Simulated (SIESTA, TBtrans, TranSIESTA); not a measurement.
# Ga chain with one bond drawn out by 1.4 Å: electron transport, part 3 of 5

Wanted: T(E) and the current-voltage curve of Ga chain with one bond drawn out by 1.4 Å. The current runs along the third cell vector; the first and last atoms are layers of the leads.

SIESTA 5.4.2, TranSIESTA 5.4.2 and TBtrans 5.4.2; PBEsol, numerical atomic orbitals (DZP), PseudoDojo norm-conserving files converted to PSML; Green functions with half-infinite leads (the session's first sound run).

So far, transmission at the Fermi level: step 4 (transmission at zero bias) 0.707. Also open channels of the lead: step 4 3.00.

**6. Transmission and current under bias, bias 0.25 V**

This step: PBEsol, numerical atomic orbitals (DZP), PseudoDojo norm-conserving files converted to PSML; open system by non-equilibrium Green functions (TBtrans 5.4.2).

The transmission is formed anew from the Hamiltonian under bias, and the current is its integral weighted by the difference of the leads' Fermi functions.

Contents of TBT.fdf:

```
TS.Voltage 0.25 eV
%block TBT.k
  1 0 0 0.0
  0 1 0 0.0
  0 0 1 0.0
%endblock TBT.k
%block TBT.Contour.line
  from -2.0125 eV to 2.0125 eV
  delta 0.025 eV
  method mid-rule
%endblock TBT.Contour.line
TBT.T.Bulk true
TBT.DOS.Gf true
TBT.T.Eig 3
TBT.Elecs.Eta 0.0001 eV
TBT.DOS.A true
TBT.Current.Orb true
%include DEV.fdf
```

On the command line:

```console
$ OMP_NUM_THREADS=1 mpirun -n 2 tbtrans TBT.fdf > main.tbt0.25.out
```

The program printed:

```text
[set-up: chosen lines alone; mixer, timer, moment and ruler lines and repeats of a warning are left out throughout]
                           *  WELCOME TO TBtrans  *
reinit: Reading from file TBT.fdf
reinit: System Label: DEV
tbt: Number of transport k-points = 1
tbt: Electronic temperature (reference)             =  300.0000 K
tbt: Voltage                                        =    0.2500 Volts
tbt:           >> Electrodes <<
tbt: >> Left
tbt:   Chemical shift                               =    0.125000 eV
tbt:   Electronic temperature                       =  300.000000 K
tbt:   Electrode self-energy imaginary Eta          =  0.1000E-03 eV
tbt: >> Right
tbt:   Chemical shift                               =   -0.125000 eV
tbt:   Electronic temperature                       =  300.000000 K
tbt:   Electrode self-energy imaginary Eta          =  0.1000E-03 eV
ts:              >> TBtrans contour <<
 Left principal cell is extending out with 64 elements:
    Atom 3 connects with atom 1
    Orbital 52 connects with orbital 16
    Hamiltonian value: |H(52,124)|@R=2 =  0.933E-12 eV
    Overlap          :  S(52,124)|@R=2 =   0.00
 Right principal cell is extending out with 64 elements:
    Atom 1 connects with atom 3
    Orbital 16 connects with orbital 52
    Hamiltonian value: |H(16,214)|@R=-2 =  0.933E-12 eV
    Overlap          :  S(16,214)|@R=-2 =   0.00
Region (4): [A]-device
  [ 4 -- 7 ]
  [ 1 -- 3 ]
  [ 4 -- 6 ]
  [ 8 -- 10 ]
  [ 5 -- 7 ]
Region (3): [TRI] device region
tbt: [memory] sum of electrode and sparse: 839.883 kB
tbt: Estimated file size of DEV.TBT.nc: 2.656 MB
[...]
Currents (ensure entire Fermi function window):
Left -> Right, V [V] / I [A]: 0.250000     V / 0.647726E-05 A
Left -> Right, V [V] / P [W]: 0.250000     V / -.743742E-06 W
```

Elapsed: 2.1 s, on 2 MPI ranks of Arm Neoverse V2, shared host; peak memory 0.18 GiB.

Numbers from this step:

```yaml
transmission_at_the_fermi_level: 0.7189
current: 1.30e-5 A, both spins
```

One spin; bias 0.25 V; set to 0 where a lead has no channel. Transmission against energy, zero at the mean Fermi level:

```
energy (eV)  transmission
     -2.000         0.228
     -1.800         0.250
     -1.675         0.264
     -1.600             0
     -1.425         0.250
     -1.400         0.244
     -1.200         0.239
     -1.000         0.280
     -0.800         0.302
     -0.600         0.320
     -0.400         0.337
     -0.200         0.353
      0.000         0.719
      0.200         0.721
      0.400         0.717
      0.600         0.723
      0.800         0.735
      1.000         0.753
      1.200         0.775
      1.400         0.800
      1.600         0.826
      1.800         0.854
      2.000         0.881
```

The current is 13.0 μA for both spins, so I/V is 0.669 G0. TBtrans prints one spin, half of that. By hand: Landauer's sum over the window from -0.125 to 0.125 eV: T at five even points is 0.359, 0.680, 0.719, 0.725, 0.724, Simpson's rule gives a mean of 0.678, and I ≈ 77.48 µS × 0.678 × 0.25 V = 13.1 μA, with sharp Fermi edges.

**7. Self-consistent junction under bias, bias 0.5 V**

This step: PBEsol, numerical atomic orbitals (DZP), PseudoDojo norm-conserving files converted to PSML; open system by non-equilibrium Green functions (TranSIESTA 5.4.2).

The bias moves on to 0.5 V from the last converged density.

Contents of DEV.fdf:

```
SystemLabel DEV
NumberOfAtoms 10
NumberOfSpecies 1
%block ChemicalSpeciesLabel
  1 31 Ga
%endblock ChemicalSpeciesLabel
LatticeConstant 1.0 Ang
%block LatticeVectors
  9.000000 0.000000 0.000000
  0.000000 9.000000 0.000000
  0.000000 0.000000 26.900000
%endblock LatticeVectors
AtomicCoordinatesFormat Ang
%block AtomicCoordinatesAndAtomicSpecies
  4.500000 4.500000 1.275000 1
  4.500000 4.500000 3.825000 1
  4.500000 4.500000 6.375000 1
  4.500000 4.500000 8.925000 1
  4.500000 4.500000 11.475000 1
  4.500000 4.500000 15.425000 1
  4.500000 4.500000 17.975000 1
  4.500000 4.500000 20.525000 1
  4.500000 4.500000 23.075000 1
  4.500000 4.500000 25.625000 1
%endblock AtomicCoordinatesAndAtomicSpecies
XC.Functional GGA
XC.Authors PBEsol
PAO.BasisSize DZP
PAO.EnergyShift 0.01 Ry
PAO.SplitNorm 0.15
Mesh.Cutoff 250 Ry
ElectronicTemperature 300 K
Spin non-polarized
MaxSCFIterations 120
SCF.MustConverge true
SCF.DM.Tolerance 0.002
SCF.H.Tolerance 0.03 eV
TS.SCF.DM.Tolerance 0.0001
TS.SCF.H.Tolerance 3.675e-04 Ry
SCF.Mixer.Method Pulay
SCF.Mixer.Weight 0.1
SCF.Mixer.History 4
WriteMullikenPop 1
%block kgrid.MonkhorstPack
  1 0 0 0.0
  0 1 0 0.0
  0 0 6 0.0
%endblock kgrid.MonkhorstPack
%block TS.Elecs
  Left
  Right
%endblock TS.Elecs
%block TS.Elec.Left
  HS ELEC.TSHS
  DM-init bulk
  chemical-potential Left
  semi-inf-direction -A3
  electrode-position 1
  bulk true
  Eta 0.0001 eV
  Out-of-core true
  tbt.Out-of-core false
%endblock TS.Elec.Left
%block TS.Elec.Right
  HS ELEC.TSHS
  DM-init bulk
  chemical-potential Right
  semi-inf-direction +A3
  electrode-position end -1
  bulk true
  Eta 0.0001 eV
  Out-of-core true
  tbt.Out-of-core false
%endblock TS.Elec.Right
%block TS.ChemPots
  Left
  Right
%endblock TS.ChemPots
%block TS.ChemPot.Left
  mu V/2
  contour.eq
    begin
      C-Left
      T-Left
    end
%endblock TS.ChemPot.Left
%block TS.Contour.C-Left
  part circle
  from -40.0 eV + V/2 to -10 kT + V/2
  points 25
  method g-legendre
%endblock TS.Contour.C-Left
%block TS.Contour.T-Left
  part tail
  from prev to inf
  points 10
  method g-fermi
%endblock TS.Contour.T-Left
%block TS.ChemPot.Right
  mu -V/2
  contour.eq
    begin
      C-Right
      T-Right
    end
%endblock TS.ChemPot.Right
%block TS.Contour.C-Right
  part circle
  from -40.0 eV - V/2 to -10 kT - V/2
  points 25
  method g-legendre
%endblock TS.Contour.C-Right
%block TS.Contour.T-Right
  part tail
  from prev to inf
  points 10
  method g-fermi
%endblock TS.Contour.T-Right
TS.Elecs.Neglect.Principal true
TS.Contours.Eq.Pole 2.5 eV
%block TS.Contours.nEq
  neq
%endblock TS.Contours.nEq
%block TS.Contour.nEq.neq
  part line
  from -|V|/2 - 5 kT to |V|/2 + 5 kT
  delta 0.02 eV
  method mid-rule
%endblock TS.Contour.nEq.neq
SaveElectrostaticPotential true
DM.UseSaveDM true
SolutionMethod transiesta
TS.Voltage 0.5 eV
TS.SCF.dQ.Converge false
TS.Contours.nEq.Eta 0.005 eV
```

On the command line:

```console
$ OMP_NUM_THREADS=1 mpirun -n 2 siesta DEV.fdf > main.scf0.5.out
```

The program printed:

```text
[...]
initatomlists: Number of atoms, orbitals, and projectors:     10   180   180
siesta: k-grid: Number of k-points = 4
ts: Voltage                                         =    0.5000 Volts
Attempting to read DM, EDM from TSDE file... Succeeded...
InitMesh: MESH = 90 x 90 x 256 = 2073600
[...]
iscf     Eharris(eV)        E_KS(eV)     FreeEng(eV)     dDmax    Ef(eV) dHmax(eV)
[...]
ts-scf:   11   -24767.539115   -24767.541119   -24767.541119  0.000028 -3.761722  0.012772
ts-q:    51.155    38.178     0.832    38.178     0.830 -0.403E-02
[...]
ts-q:    51.155    38.178     0.833    38.178     0.830 -0.405E-02
ts-scf:   14   -24767.538810   -24767.537858   -24767.537858  0.000089 -3.761722  0.001174
[...]
SCF Convergence by DM+H criterion
max |DM_out - DM_in|         :     0.0000889154
max |H_out - H_in|      (eV) :     0.0011739714
     Q(TS) - Q(dev)          :    -0.0040521841
SCF cycle converged after 14 iterations
Total charge                  [Q]  :    129.99595
Excess charge                [dQ]  : -4.05218E-03
siesta:         Total =  -20747.019959
siesta:         Fermi =      -3.761722
dhscf: Vacuum level (max, mean) =    0.236805   -0.136455 eV
Job completed
```

Run time: 22 s. Hardware: 2 MPI ranks; peak memory 0.67 GiB.

Electrostatic, mean over the points within 1.5 Å of the atoms' projections. The potential energy less that at 0 V, bias 0.5 V by z:

| z (Å) | potential energy less that at 0 V, bias 0.5 V (eV) |
| --- | --- |
| 0.0 | 0.250 |
| 0.5 | 0.249 |
| 1.0 | 0.248 |
| 1.5 | 0.247 |
| 2.0 | 0.246 |
| 2.5 | 0.245 |
| 3.0 | 0.244 |
| 3.5 | 0.243 |
| 4.0 | 0.243 |
| 4.5 | 0.243 |
| 5.0 | 0.244 |
| 5.5 | 0.246 |
| 6.0 | 0.248 |
| 6.5 | 0.251 |
| 7.0 | 0.253 |
| 7.5 | 0.252 |
| 8.0 | 0.248 |
| 8.5 | 0.245 |
| 9.0 | 0.245 |
| 9.5 | 0.250 |
| 10.0 | 0.264 |
| 10.5 | 0.266 |
| 11.0 | 0.255 |
| 11.5 | 0.243 |
| 12.0 | 0.216 |
| 12.5 | 0.159 |
| 13.0 | 0.0692 |
| 13.5 | -0.0365 |
| 14.0 | -0.137 |
| 14.5 | -0.215 |
| 15.0 | -0.262 |
| 15.5 | -0.281 |
| 16.0 | -0.280 |
| 16.5 | -0.276 |
| 17.0 | -0.264 |
| 17.5 | -0.251 |
| 18.0 | -0.248 |
| 18.5 | -0.245 |
| 19.0 | -0.246 |
| 19.5 | -0.249 |
| 20.0 | -0.249 |
| 20.5 | -0.247 |
| 21.0 | -0.245 |
| 21.5 | -0.245 |
| 22.0 | -0.244 |
| 22.5 | -0.244 |
| 23.0 | -0.245 |
| 23.5 | -0.245 |
| 24.0 | -0.246 |
| 24.5 | -0.247 |
| 25.0 | -0.248 |
| 25.5 | -0.249 |
| 26.0 | -0.250 |
| 26.5 | -0.251 |

The open region is not held to a fixed charge; it ends 0.0040 electron under neutrality, which is small.

**8. Transmission and current under bias, bias 0.5 V**

This step: PBEsol, numerical atomic orbitals (DZP), PseudoDojo norm-conserving files converted to PSML; open system by non-equilibrium Green functions (TBtrans 5.4.2).

Edit TBT.fdf of step 6 so:

```diff
@@ -1,2 +1,2 @@
-TS.Voltage 0.25 eV
+TS.Voltage 0.5 eV
 %block TBT.k
```

On the command line:

```console
$ OMP_NUM_THREADS=1 mpirun -n 2 tbtrans TBT.fdf > main.tbt0.5.out
```

The program printed:

```text
[set-up: chosen lines alone; mixer, timer, moment and ruler lines and repeats of a warning are left out throughout]
                           *  WELCOME TO TBtrans  *
reinit: Reading from file TBT.fdf
reinit: System Label: DEV
tbt: Number of transport k-points = 1
tbt: Electronic temperature (reference)             =  300.0000 K
tbt: Voltage                                        =    0.5000 Volts
tbt:           >> Electrodes <<
tbt: >> Left
tbt:   Chemical shift                               =    0.250000 eV
tbt:   Electronic temperature                       =  300.000000 K
[...]
Overlap          :  S(52,124)|@R=2 =   0.00
 Right principal cell is extending out with 64 elements:
    Atom 1 connects with atom 3
    Orbital 16 connects with orbital 52
    Hamiltonian value: |H(16,214)|@R=-2 =  0.933E-12 eV
    Overlap          :  S(16,214)|@R=-2 =   0.00
Region (4): [A]-device
  [ 4 -- 7 ]
  [ 1 -- 3 ]
  [ 4 -- 6 ]
  [ 8 -- 10 ]
  [ 5 -- 7 ]
Region (3): [TRI] device region
tbt: [memory] sum of electrode and sparse: 839.883 kB
tbt: Estimated file size of DEV.TBT.nc: 2.656 MB
[...]
Currents (ensure entire Fermi function window):
Left -> Right, V [V] / I [A]: 0.500000     V / 0.103428E-04 A
Left -> Right, V [V] / P [W]: 0.500000     V / -.210584E-05 W
```

The job ended after 2.2 s (2 MPI ranks; peak memory 0.19 GiB).

One spin; bias 0.5 V; set to 0 where a lead has no channel. The transmission by energy, zero at the mean Fermi level:

```csv
energy (eV),transmission
-2.000,0.230
-1.900,0.241
-1.800,0.249
-1.700,0
-1.600,0.218
-1.500,0.251
-1.400,0.270
-1.300,0.285
-1.200,0
-1.100,0.237
-1.000,0.272
-0.900,0.288
-0.800,0.300
-0.700,0.310
-0.600,0.320
-0.500,0.329
-0.400,0.337
-0.300,0.345
-0.200,0.353
-0.100,0.361
0.000,0.369
0.100,0.742
0.200,0.744
0.300,0.736
0.400,0.731
0.500,0.729
0.600,0.731
0.700,0.735
0.800,0.741
0.900,0.748
1.000,0.757
1.100,0.767
1.200,0.778
1.300,0.790
1.400,0.803
1.500,0.815
1.600,0.829
1.700,0.842
1.800,0.856
1.900,0.869
2.000,0.882
```

The current is 20.7 μA for both spins, so I/V is 0.534 G0. TBtrans prints one spin, half of that.

**9. Self-consistent junction under bias, bias 0.75 V**

This step: PBEsol, numerical atomic orbitals (DZP), PseudoDojo norm-conserving files converted to PSML; open system by non-equilibrium Green functions (TranSIESTA 5.4.2).

The bias moves on to 0.75 V from the last converged density.

Edit DEV.fdf of step 7 so:

```diff
@@ -132,3 +132,3 @@
 SolutionMethod transiesta
-TS.Voltage 0.5 eV
+TS.Voltage 0.75 eV
 TS.SCF.dQ.Converge false
```

On the command line:

```console
$ OMP_NUM_THREADS=1 mpirun -n 2 siesta DEV.fdf > main.scf0.75.out
```

The program printed:

```text
[...]
initatomlists: Number of atoms, orbitals, and projectors:     10   180   180
siesta: k-grid: Number of k-points = 4
ts: Voltage                                         =    0.7500 Volts
Attempting to read DM, EDM from TSDE file... Succeeded...
InitMesh: MESH = 90 x 90 x 256 = 2073600
[...]
iscf     Eharris(eV)        E_KS(eV)     FreeEng(eV)     dDmax    Ef(eV) dHmax(eV)
[...]
ts-scf:   11   -24767.486664   -24767.491964   -24767.491964  0.000310 -3.761722  0.009588
ts-q:    51.158    38.178     0.834    38.178     0.827 -0.345E-02
[...]
ts-q:    51.157    38.178     0.834    38.178     0.827 -0.418E-02
ts-scf:   14   -24767.494935   -24767.494965   -24767.494965  0.000032 -3.761722  0.002356
[...]
SCF Convergence by DM+H criterion
max |DM_out - DM_in|         :     0.0000317464
max |H_out - H_in|      (eV) :     0.0023561630
     Q(TS) - Q(dev)          :    -0.0041798216
SCF cycle converged after 14 iterations
Total charge                  [Q]  :    129.99582
Excess charge                [dQ]  : -4.17982E-03
siesta:         Total =  -20746.977065
siesta:         Fermi =      -3.761722
dhscf: Vacuum level (max, mean) =    0.361805   -0.137075 eV
Job completed
```

Elapsed: 23 s, on 2 MPI ranks; peak memory 0.68 GiB.

Electrostatic, mean over the points within 1.5 Å of the atoms' projections. Potential energy less that at 0 V, bias 0.75 V against z:

| z (Å) | potential energy less that at 0 V, bias 0.75 V (eV) |
| --- | --- |
| 0 | 0.375 |
| 1 | 0.372 |
| 2 | 0.370 |
| 3 | 0.367 |
| 4 | 0.366 |
| 5 | 0.367 |
| 6 | 0.372 |
| 7 | 0.379 |
| 8 | 0.376 |
| 9 | 0.377 |
| 10 | 0.403 |
| 11 | 0.392 |
| 12 | 0.334 |
| 13 | 0.113 |
| 14 | -0.198 |
| 15 | -0.390 |
| 16 | -0.422 |
| 17 | -0.404 |
| 18 | -0.385 |
| 19 | -0.375 |
| 20 | -0.374 |
| 21 | -0.369 |
| 22 | -0.369 |
| 23 | -0.369 |
| 24 | -0.370 |
| 25 | -0.373 |
| 26 | -0.375 |

The open region is not held to a fixed charge; it ends 0.0042 electron under neutrality, which is small.

**10. Transmission and current under bias, bias 0.75 V**

This step: PBEsol, numerical atomic orbitals (DZP), PseudoDojo norm-conserving files converted to PSML; open system by non-equilibrium Green functions (TBtrans 5.4.2).

Edit TBT.fdf of step 8 so:

```diff
@@ -1,2 +1,2 @@
-TS.Voltage 0.5 eV
+TS.Voltage 0.75 eV
 %block TBT.k
```

On the command line:

```console
$ OMP_NUM_THREADS=1 mpirun -n 2 tbtrans TBT.fdf > main.tbt0.75.out
```

The program printed:

```text
[set-up: chosen lines alone; mixer, timer, moment and ruler lines and repeats of a warning are left out throughout]
                           *  WELCOME TO TBtrans  *
reinit: Reading from file TBT.fdf
reinit: System Label: DEV
tbt: Number of transport k-points = 1
tbt: Electronic temperature (reference)             =  300.0000 K
tbt: Voltage                                        =    0.7500 Volts
tbt:           >> Electrodes <<
tbt: >> Left
tbt:   Chemical shift                               =    0.375000 eV
tbt:   Electronic temperature                       =  300.000000 K
[...]
Overlap          :  S(52,124)|@R=2 =   0.00
 Right principal cell is extending out with 64 elements:
    Atom 1 connects with atom 3
    Orbital 16 connects with orbital 52
    Hamiltonian value: |H(16,214)|@R=-2 =  0.933E-12 eV
    Overlap          :  S(16,214)|@R=-2 =   0.00
Region (4): [A]-device
  [ 4 -- 7 ]
  [ 1 -- 3 ]
  [ 4 -- 6 ]
  [ 8 -- 10 ]
  [ 5 -- 7 ]
Region (3): [TRI] device region
tbt: [memory] sum of electrode and sparse: 839.883 kB
tbt: Estimated file size of DEV.TBT.nc: 2.656 MB
[...]
Currents (ensure entire Fermi function window):
Left -> Right, V [V] / I [A]: 0.750000     V / 0.140167E-04 A
Left -> Right, V [V] / P [W]: 0.750000     V / -.427191E-05 W
```

Wall time 2.1 s (2 MPI ranks); peak memory 0.19 GiB.

One spin; bias 0.75 V; set to 0 where a lead has no channel. Transmission against energy, zero at the mean Fermi level:

energy (eV), transmission and a bar:
```
   -2.000      0.231 ########
   -1.900      0.223 ########
   -1.800      0.000 
   -1.700      0.219 #######
   -1.600      0.243 ########
   -1.500      0.257 #########
   -1.400      0.270 #########
   -1.300      0.284 ##########
   -1.200      0.300 ##########
   -1.175      0.302 ##########
   -1.100      0.000 
   -1.000      0.224 ########
   -0.900      0.276 #########
   -0.800      0.294 ##########
   -0.700      0.307 ##########
   -0.600      0.318 ###########
   -0.500      0.327 ###########
   -0.400      0.336 ###########
   -0.300      0.345 ############
   -0.200      0.353 ############
   -0.100      0.361 ############
    0.000      0.369 #############
    0.100      0.376 #############
    0.200      0.757 ##########################
    0.300      0.764 ##########################
    0.400      0.755 ##########################
    0.500      0.748 #########################
    0.600      0.746 #########################
    0.700      0.747 #########################
    0.800      0.751 ##########################
    0.900      0.757 ##########################
    1.000      0.765 ##########################
    1.100      0.774 ##########################
    1.200      0.784 ###########################
    1.300      0.795 ###########################
    1.400      0.807 ###########################
    1.500      0.819 ############################
    1.600      0.832 ############################
    1.700      0.845 #############################
    1.800      0.858 #############################
    1.900      0.871 ##############################
    2.000      0.883 ##############################
```

The current is 28.0 μA for both spins, so I/V is 0.482 G0. TBtrans prints one spin, half of that.

**11. Self-consistent junction under bias, bias 1 V**

This step: PBEsol, numerical atomic orbitals (DZP), PseudoDojo norm-conserving files converted to PSML; open system by non-equilibrium Green functions (TranSIESTA 5.4.2).

The bias moves on to 1 V from the last converged density.

Edit DEV.fdf of step 9 so:

```diff
@@ -132,3 +132,3 @@
 SolutionMethod transiesta
-TS.Voltage 0.75 eV
+TS.Voltage 1.0 eV
 TS.SCF.dQ.Converge false
```

On the command line:

```console
$ OMP_NUM_THREADS=1 mpirun -n 2 siesta DEV.fdf > main.scf1.out
```

The program printed:

```text
[...]
initatomlists: Number of atoms, orbitals, and projectors:     10   180   180
siesta: k-grid: Number of k-points = 4
ts: Voltage                                         =    1.0000 Volts
Attempting to read DM, EDM from TSDE file... Succeeded...
InitMesh: MESH = 90 x 90 x 256 = 2073600
[...]
iscf     Eharris(eV)        E_KS(eV)     FreeEng(eV)     dDmax    Ef(eV) dHmax(eV)
[...]
ts-scf:   12   -24767.447589   -24767.444716   -24767.444716  0.000110 -3.761722  0.009485
ts-q:    51.159    38.178     0.836    38.178     0.823 -0.401E-02
[...]
ts-q:    51.159    38.178     0.836    38.178     0.823 -0.435E-02
ts-scf:   15   -24767.440938   -24767.441252   -24767.441252  0.000024 -3.761722  0.000471
[...]
SCF Convergence by DM+H criterion
max |DM_out - DM_in|         :     0.0000241308
max |H_out - H_in|      (eV) :     0.0004708590
     Q(TS) - Q(dev)          :    -0.0043524468
SCF cycle converged after 15 iterations
Total charge                  [Q]  :    129.99565
Excess charge                [dQ]  : -4.35245E-03
siesta:         Total =  -20746.923353
siesta:         Fermi =      -3.761722
dhscf: Vacuum level (max, mean) =    0.486805   -0.136764 eV
Job completed
```

It took 24 s on 2 MPI ranks; peak memory 0.67 GiB.

Electrostatic, mean over the points within 1.5 Å of the atoms' projections. Potential energy less that at 0 V, bias 1 V against z:

z (Å), potential energy less that at 0 V, bias 1 V (eV) and a bar from the least value:
```
        0      0.500 #############################
        1      0.497 #############################
        2      0.494 #############################
        3      0.491 #############################
        4      0.490 #############################
        5      0.491 #############################
        6      0.496 #############################
        7      0.505 #############################
        8      0.502 #############################
        9      0.507 #############################
       10      0.541 ##############################
       11      0.532 ##############################
       12      0.456 ############################
       13      0.161 ####################
       14     -0.256 ########
       15     -0.516 #
       16     -0.561 
       17     -0.546 
       18     -0.522 #
       19     -0.506 ##
       20     -0.500 ##
       21     -0.494 ##
       22     -0.494 ##
       23     -0.493 ##
       24     -0.495 ##
       25     -0.498 ##
       26     -0.501 ##
```

The open region is not held to a fixed charge; it ends 0.0043 electron under neutrality, which is small.

(Continued in part 4 of 5.)

[Logs are printed without paths, hosts, clocks, repeated set-up lines and the standing remarks that a program may print on its own settings, such as how far it seeks lower states.]

[Hosts, paths, dates, database ids (printed as entryN), source tags and the programs' standing remarks are cut or masked in the printed files.]

[The hand estimate by Mott's formula is printed only where it lies within 25 % of the full integral.]
